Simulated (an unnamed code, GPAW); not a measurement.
# Ballistic transport through a Sb chain with an Au atom on top of one atom, cheap and dear, part 2 of 3

Aim: T(E), conductance and thermopower of a Sb chain with an Au atom on top of one atom, and what cheaper settings cost in accuracy.

GPAW 26.7.0 and the unnamed code; unnamed-code plane waves; Landauer transmission by layers, zero bias (the session's first sound run).

So far, transmission at the Fermi level (one spin): step 2 (plane-wave reference (PBE)) 2.28. Also open channels of the lead at the Fermi level (one spin): step 2 3.

### 4. GPAW, dzp

Localised orbitals split the wire into layers that couple to their neighbours alone, which is what the Green's function method needs; double zeta with polarisation is the usual level for numbers.

This step: GPAW LCAO, PAW setups; Landauer transmission from Green's functions with principal layers (ASE), zero bias (GPAW 26.7.0).

run.py

```python
import json
import numpy as np
from ase import Atoms
from ase.transport.calculators import TransportCalculator
from gpaw import GPAW, FermiDirac
from gpaw.lcao.tools import get_lcao_hamiltonian
from scipy.linalg import eigh

# The junction with lead layers at both ends, along the third cell vector
device = Atoms(
    ['Sb', 'Sb', 'Sb', 'Sb', 'Sb', 'Au', 'Sb', 'Sb', 'Sb', 'Sb'],
    positions=[
        [4.50000, 4.50000, 1.37500],
        [4.50000, 4.50000, 4.12500],
        [4.50000, 4.50000, 6.87500],
        [4.50000, 4.50000, 9.62500],
        [4.50000, 4.50000, 12.37500],
        [7.03090, 4.50000, 12.37500],
        [4.50000, 4.50000, 15.12500],
        [4.50000, 4.50000, 17.87500],
        [4.50000, 4.50000, 20.62500],
        [4.50000, 4.50000, 23.37500]],
    cell=[[9.0, 0.0, 0.0], [0.0, 9.0, 0.0], [0.0, 0.0, 24.75]],
    pbc=True)

# One principal layer of the lead: the first 2 atoms of the device
lead = Atoms(
    ['Sb', 'Sb'],
    positions=[
        [4.50000, 4.50000, 1.37500],
        [4.50000, 4.50000, 4.12500]],
    cell=[[9.0, 0.0, 0.0], [0.0, 9.0, 0.0], [0.0, 0.0, 5.5]],
    pbc=True)

settings = dict(mode='lcao', basis='dzp', xc='PBE', h=0.2,
                occupations=FermiDirac(0.1), maxiter=250,
                mixer=dict(beta=0.1, nmaxold=8, weight=100.0),
                convergence=dict(density=0.0001))
energies = np.arange(-3, 3 + 1e-9, 0.075)
eta = 0.0001
n1, n2 = 1, 1
# k and -k transmit alike, so half of the mesh across the current serves
mesh = [(i, j) for i in range(n1) for j in range(n2) if (i, j) <= (-i % n1, -j % n2)]
weights = np.array([1 if (i, j) == (-i % n1, -j % n2) else 2 for i, j in mesh]) / (n1 * n2)

# [... helper functions left out ...]
fermi_lead = ground_state(lead, (1, 1, 20), 'lead.txt')
fermi_device = ground_state(device, (1, 1, 3), 'device.txt')
# [... loop over the mesh left out, but for ...]
        # Shift the lead onto the potential of the device's first layer
        shift = ((H[:, 0, 0] - H0[:, 0, 0]) / S0[0, 0]).real.mean()
# [...]
kT = 8.617333e-5 * 500
bias = [0.1, 0.2, 0.5, 1.0, 1.5, 2.0]
# [... integrals and printing left out ...]
```

Started as:

```
$ OMP_NUM_THREADS=1 OPENBLAS_NUM_THREADS=2 python run.py
```

Log:

```text
basis functions: device 222, principal layer 46
Fermi level: lead -3.1685 eV, device -2.9394 eV; lead shifted by -0.0237 eV
largest coupling past the next layer 7.84e-05 eV, largest misfit of the first layer 0.041 eV
  E-E_F (eV)   T (one spin)  channels
    -3.000    4.8471e-01    1.0000
    -2.925    6.8156e-01    1.0000
    -2.850    7.9064e-01    1.0000
    -2.775    8.3766e-01    1.0000
    -2.700    8.0389e-01    1.0000
    -2.625    2.8551e-01    1.0000
    -2.550    9.9823e-01    1.0000
    -2.475    9.9816e-01    1.0000
    -2.400    9.9715e-01    1.0000
    -2.325    9.9200e-01    1.0000
    -2.250    9.9887e-01    1.0000
    -2.175    9.9884e-01    1.0000
    -2.100    9.9898e-01    1.0000
    -2.025    9.9913e-01    1.0000
    -1.950    9.9925e-01    1.0000
    -1.875    9.9934e-01    1.0000
[...]
2.475    9.9866e-01    1.0000
     2.550    9.9869e-01    1.0000
     2.625    9.9872e-01    1.0000
     2.700    9.9874e-01    1.0000
     2.775    9.9876e-01    1.0000
     2.850    9.9878e-01    1.0000
     2.925    9.9880e-01    1.0000
     3.000    9.9882e-01    1.0000
conductance at 500 K: 2.2659 G0 a cell; thermopower 2.267 uV/K
current from the zero-bias T(E) at 0.1 V: 17.553 uA
current from the zero-bias T(E) at 0.2 V: 35.086 uA
current from the zero-bias T(E) at 0.5 V: 87.385 uA
current from the zero-bias T(E) at 1.0 V: 172.98 uA
current from the zero-bias T(E) at 1.5 V: 257.53 uA
current from the zero-bias T(E) at 2.0 V: 344.37 uA
```

This step gave:

```
conductance                                    : 2.266 G₀
thermopower                                    : 2.267 μV/K
largest coupling past the next principal layer : 7.84e-5 eV
largest misfit of the first principal layer    : 0.04111 eV
shift that aligns the lead                     : -0.02372 eV
basis functions of the junction                : 222
basis functions of a principal layer           : 46
transmission at the Fermi level (one spin)     : 2.270
```

One spin. Table of transmission, zone mean by energy, zero at the Fermi level:

```tsv
energy (eV)	transmission, zone mean
-3.0000	0.485
-2.7750	0.838
-2.4750	0.998
-2.2500	0.999
-2.0250	0.999
-1.7250	0.999
-1.5000	2.11
-1.2750	2.27
-0.9750	2.32
-0.7500	2.34
-0.5250	2.35
-0.4500	2.35
-0.2250	2.34
0.0000	2.27
0.2250	2.15
0.5250	2.01
0.7500	2.04
0.9750	2.25
1.2750	2.60
1.5000	2.79
1.7250	2.86
2.0250	0.997
2.2500	0.999
2.4750	0.999
2.7750	0.999
3.0000	0.999
```

Crossings of the lead's bands, unfolded to its shortest repeat. Table of open channels, zone mean by energy, zero at the Fermi level:

```tsv
energy (eV)	open channels, zone mean
-3.00	1
-2.77	1
-2.55	1
-2.40	1
-2.17	1
-1.95	1
-1.73	1
-1.57	3
-1.35	3
-1.12	3
-0.90	3
-0.75	3
-0.53	3
-0.30	3
-0.07	3
0.00	3
0.07	3
0.30	3
0.53	3
0.75	3
0.90	3
1.12	3
1.35	3
1.57	3
1.73	3
1.95	3
2.17	1
2.40	1
2.55	1
2.77	1
3.00	1
```

Not self-consistent under bias; the bias window is split evenly. Current through one cell, from the zero-bias transmission against bias:

```tsv
bias (V)	current through one cell, from the zero-bias transmission (μA)
0.100	17.6
0.200	35.1
0.500	87.4
1.000	173
1.500	258
2.000	344
```

Transmission of the three most open eigenchannels against energy, zero at the Fermi level:

```tsv
energy (eV)	channel 1	channel 2	channel 3
-3.00	0.485	6.6e-12	0
-2.77	0.838	6.5e-12	0
-2.55	0.998	6.4e-12	0
-2.40	0.997	6.3e-12	0
-2.17	0.999	6.3e-12	0
-1.95	0.999	6.2e-12	0
-1.73	0.999	5.0e-11	1.6e-11
-1.57	1.000	0.993	0.0371
-1.35	1.000	0.996	0.243
-1.12	1.000	0.997	0.308
-0.90	1.000	0.998	0.326
-0.75	1.000	0.997	0.339
-0.53	1.000	0.996	0.355
-0.30	1.000	0.998	0.350
-0.07	1.000	0.999	0.300
0.00	1.000	0.999	0.271
0.07	1.000	0.999	0.236
0.30	1.000	0.999	0.107
0.53	1.000	0.999	0.00682
0.75	1.000	0.998	0.0469
0.90	1.000	0.997	0.171
1.12	1.000	0.992	0.439
1.35	1.000	0.981	0.692
1.57	0.999	0.960	0.864
1.73	0.999	0.932	0.929
1.95	0.979	0.947	0.502
2.17	0.998	9.2e-11	7.1e-11
2.40	0.999	3.5e-12	1.6e-12
2.55	0.999	3.4e-12	0
2.77	0.999	3.2e-12	0
3.00	0.999	3.0e-12	0
```

At the Fermi level T is 2.27 against 2.28 in plane waves. Couplings past the next layer reach 7.8e-5 eV, small enough to drop; the matrix elements of the cell's first layer differ from the bulk lead's by up to 0.041 eV. That layer keeps its own values in the calculation, and only beyond it is the lead taken as perfect. The Fermi levels of lead and junction count from different zeros of potential, one for each periodic cell; with both set to zero, the small remaining shift is what aligns them. Without spin-orbit coupling, which is large for these atoms, channel counts and T are those of the scalar-relativistic bands. By hand: G = 2.266 × 77.48 μS = 176 μS, a resistance of 5.70 kΩ; at 0.1 V a linear junction would pass 17.6 μA, and the integral over the bias window gives 17.6 μA. Mott's formula, S = -(π²/3)(k_B²T/e) d ln T/dE, has the prefactor 12.2 μV/K·eV at 500 K; T = 2.299 at -0.075 eV and 2.235 at 0.075 eV give a slope of -0.188 per eV and S = 2.30 μV/K, beside 2.27 μV/K from the thermal integral, which interpolates the same grid.

### 5. GPAW, szp: basis = "szp(dzp)"

One radial function a shell plus polarisation makes the matrices smaller; the question is what that costs.

run.py, as its differences from that of step 4:

```diff
@@ -34,3 +34,3 @@
 
-settings = dict(mode='lcao', basis='dzp', xc='PBE', h=0.2,
+settings = dict(mode='lcao', basis='szp(dzp)', xc='PBE', h=0.2,
                 occupations=FermiDirac(0.1), maxiter=250,
```

Log:

```text
basis functions: device 135, principal layer 28
Fermi level: lead -3.3263 eV, device -3.0518 eV; lead shifted by -0.0301 eV
largest coupling past the next layer 7.83e-05 eV, largest misfit of the first layer 0.050 eV
  E-E_F (eV)   T (one spin)  channels
    -3.000    1.5732e-01    1.0000
    -2.925    4.1781e-01    1.0000
    -2.850    6.2778e-01    1.0000
    -2.775    7.5274e-01    1.0000
    -2.700    8.1275e-01    1.0000
    -2.625    8.0755e-01    1.0000
    -2.550    3.9305e-01    1.0000
    -2.475    9.6841e-01    1.0000
    -2.400    9.9920e-01    1.0000
    -2.325    9.9864e-01    1.0000
    -2.250    9.9610e-01    1.0000
    -2.175    9.9886e-01    1.0000
    -2.100    9.9892e-01    1.0000
    -2.025    9.9907e-01    1.0000
    -1.950    9.9921e-01    1.0000
    -1.875    9.9932e-01    1.0000
[...]
2.475    9.9790e-01    1.0000
     2.550    9.9800e-01    1.0000
     2.625    9.9808e-01    1.0000
     2.700    9.9814e-01    1.0000
     2.775    9.9820e-01    1.0000
     2.850    9.9825e-01    1.0000
     2.925    9.9829e-01    1.0000
     3.000    9.9834e-01    1.0000
conductance at 500 K: 2.3027 G0 a cell; thermopower 1.728 uV/K
current from the zero-bias T(E) at 0.1 V: 17.838 uA
current from the zero-bias T(E) at 0.2 V: 35.659 uA
current from the zero-bias T(E) at 0.5 V: 88.838 uA
current from the zero-bias T(E) at 1.0 V: 175.81 uA
current from the zero-bias T(E) at 1.5 V: 260.6 uA
current from the zero-bias T(E) at 2.0 V: 344.93 uA
```

This step gave:

| Item | Value |
| --- | --- |
| conductance | 2.303 G₀ |
| thermopower | 1.728 μV/K |
| largest coupling past the next principal layer | 7.83e-5 eV |
| largest misfit of the first principal layer | 0.05039 eV |
| shift that aligns the lead | -0.03014 eV |
| basis functions of the junction | 135 |
| basis functions of a principal layer | 28 |
| transmission at the Fermi level (one spin) | 2.306 |

One spin. Transmission, zone mean against energy, zero at the Fermi level:

energy (eV), transmission, zone mean and a bar:
```
    -3.00       0.16 
    -2.85       0.63 ######
    -2.70       0.81 ########
    -2.55       0.39 ###
    -2.33       1.00 ##########
    -2.17       1.00 ##########
    -2.02       1.00 ##########
    -1.88       1.00 ##########
    -1.73       1.00 ##########
    -1.57       2.04 ########################
    -1.35       2.26 ##########################
    -1.20       2.30 ###########################
    -1.05       2.32 ###########################
    -0.90       2.33 ###########################
    -0.75       2.34 ###########################
    -0.60       2.35 ###########################
    -0.38       2.36 ###########################
    -0.23       2.35 ###########################
    -0.07       2.33 ###########################
     0.00       2.31 ###########################
     0.07       2.28 ##########################
     0.23       2.21 ##########################
     0.38       2.13 #########################
     0.60       2.03 #######################
     0.75       2.00 #######################
     0.90       2.02 #######################
     1.05       2.09 ########################
     1.20       2.20 #########################
     1.35       2.33 ###########################
     1.57       2.51 #############################
     1.73       2.56 ##############################
     1.88       2.43 ############################
     2.02       0.99 ##########
     2.17       1.00 ##########
     2.33       1.00 ##########
     2.55       1.00 ##########
     2.70       1.00 ##########
     2.85       1.00 ##########
     3.00       1.00 ##########
```

Crossings of the lead's bands, unfolded to its shortest repeat. The open channels, zone mean by energy, zero at the Fermi level:

energy (eV), open channels, zone mean and a bar from the least value:
```
    -3.00       1.00 
    -2.77       1.00 
    -2.55       1.00 
    -2.40       1.00 
    -2.17       1.00 
    -1.95       1.00 
    -1.73       1.00 
    -1.57       3.00 ##############################
    -1.35       3.00 ##############################
    -1.12       3.00 ##############################
    -0.90       3.00 ##############################
    -0.75       3.00 ##############################
    -0.53       3.00 ##############################
    -0.30       3.00 ##############################
    -0.07       3.00 ##############################
     0.00       3.00 ##############################
     0.07       3.00 ##############################
     0.30       3.00 ##############################
     0.53       3.00 ##############################
     0.75       3.00 ##############################
     0.90       3.00 ##############################
     1.12       3.00 ##############################
     1.35       3.00 ##############################
     1.57       3.00 ##############################
     1.73       3.00 ##############################
     1.95       3.00 ##############################
     2.17       1.00 
     2.40       1.00 
     2.55       1.00 
     2.77       1.00 
     3.00       1.00
```

Not self-consistent under bias; the bias window is split evenly. The current through one cell, from the zero-bias transmission by bias:

```tsv
bias (V)	current through one cell, from the zero-bias transmission (μA)
0.100	17.8
0.200	35.7
0.500	88.8
1.000	176
1.500	261
2.000	345
```

The transmission of the three most open eigenchannels by energy, zero at the Fermi level:

```tsv
energy (eV)	channel 1	channel 2	channel 3
-3.00	0.157	0	0
-2.77	0.753	0	0
-2.55	0.393	0	0
-2.40	0.999	0	0
-2.17	0.999	0	0
-1.95	0.999	0	0
-1.73	0.999	7.4e-11	2.3e-11
-1.57	1.000	0.994	0.0510
-1.35	1.000	0.995	0.262
-1.12	1.000	0.998	0.316
-0.90	1.000	0.998	0.331
-0.75	1.000	0.996	0.343
-0.53	1.000	0.995	0.362
-0.30	1.000	0.997	0.365
-0.07	1.000	0.998	0.330
0.00	1.000	0.998	0.308
0.07	1.000	0.999	0.281
0.30	1.000	0.999	0.172
0.53	1.000	0.999	0.0570
0.75	1.000	0.998	2.3e-4
0.90	1.000	0.996	0.0217
1.12	1.000	0.989	0.150
1.35	1.000	0.976	0.355
1.57	1.000	0.949	0.559
1.73	1.000	0.912	0.653
1.95	0.999	0.222	0.186
2.17	0.997	1.1e-10	5.0e-11
2.40	0.998	1.6e-12	1.1e-12
2.55	0.998	0	0
2.77	0.998	0	0
3.00	0.998	0	0
```

The conductance, 2.30 G₀, lies 1.6 % above that of the dzp run.

### 6. GPAW, sz: basis = "sz(dzp)"

One function for each valence shell of the setup, as for a first survey of a large system.

run.py, as its differences from that of step 5:

```diff
@@ -34,3 +34,3 @@
 
-settings = dict(mode='lcao', basis='szp(dzp)', xc='PBE', h=0.2,
+settings = dict(mode='lcao', basis='sz(dzp)', xc='PBE', h=0.2,
                 occupations=FermiDirac(0.1), maxiter=250,
```

Log:

```text
basis functions: device 87, principal layer 18
Fermi level: lead -3.0919 eV, device -2.8347 eV; lead shifted by -0.0300 eV
largest coupling past the next layer 7.89e-05 eV, largest misfit of the first layer 0.060 eV
  E-E_F (eV)   T (one spin)  [channel counts left out]
    -3.000    1.2383e-01
    -2.925    3.8717e-01
    -2.850    6.0594e-01
[...]
2.925    9.9650e-01
     3.000    9.9648e-01
conductance at 500 K: 2.2339 G0 a cell; thermopower 1.733 uV/K
current from the zero-bias T(E) at 0.1 V: 17.306 uA
current from the zero-bias T(E) at 0.2 V: 34.598 uA
current from the zero-bias T(E) at 0.5 V: 86.262 uA
current from the zero-bias T(E) at 1.0 V: 171.18 uA
current from the zero-bias T(E) at 1.5 V: 254.77 uA
current from the zero-bias T(E) at 2.0 V: 338.57 uA
```

This step gave:

```yaml
conductance: 2.234 G₀
thermopower: 1.733 μV/K
largest_coupling_past_the_next_principal_layer: 7.89e-5 eV
largest_misfit_of_the_first_principal_layer: 0.05990 eV
shift_that_aligns_the_lead: -0.03001 eV
basis_functions_of_the_junction: 87
basis_functions_of_a_principal_layer: 18
transmission_at_the_fermi_level_one_spin: 2.237
```

One spin. Transmission, zone mean against energy, zero at the Fermi level:

```tsv
energy (eV)	transmission, zone mean
-3.00	0.124
-2.77	0.733
-2.70	0.786
-2.55	0.0723
-2.40	0.999
-2.17	0.999
-1.95	0.999
-1.73	1.96
-1.57	2.17
-1.35	2.28
-1.12	2.30
-0.90	2.30
-0.75	2.30
-0.53	2.31
-0.30	2.30
-0.07	2.26
0.00	2.24
0.07	2.21
0.30	2.11
0.53	2.03
0.75	2.00
0.90	2.02
1.12	2.13
1.35	2.28
1.57	2.41
1.65	2.43
1.73	2.41
1.95	0.475
2.17	0.996
2.40	0.997
2.55	0.997
2.77	0.997
3.00	0.996
```

The conductance, 2.23 G₀, lies 1.4 % below that of the dzp run.

(Continued in part 3 of 3.)

[Logs are printed without paths, hosts, clocks, repeated set-up lines and the standing remarks that a program may print on its own settings, such as how far it seeks lower states.]

[Hosts, paths, dates, database ids (printed as entryN), source tags and the programs' standing remarks are cut or masked in the printed files.]
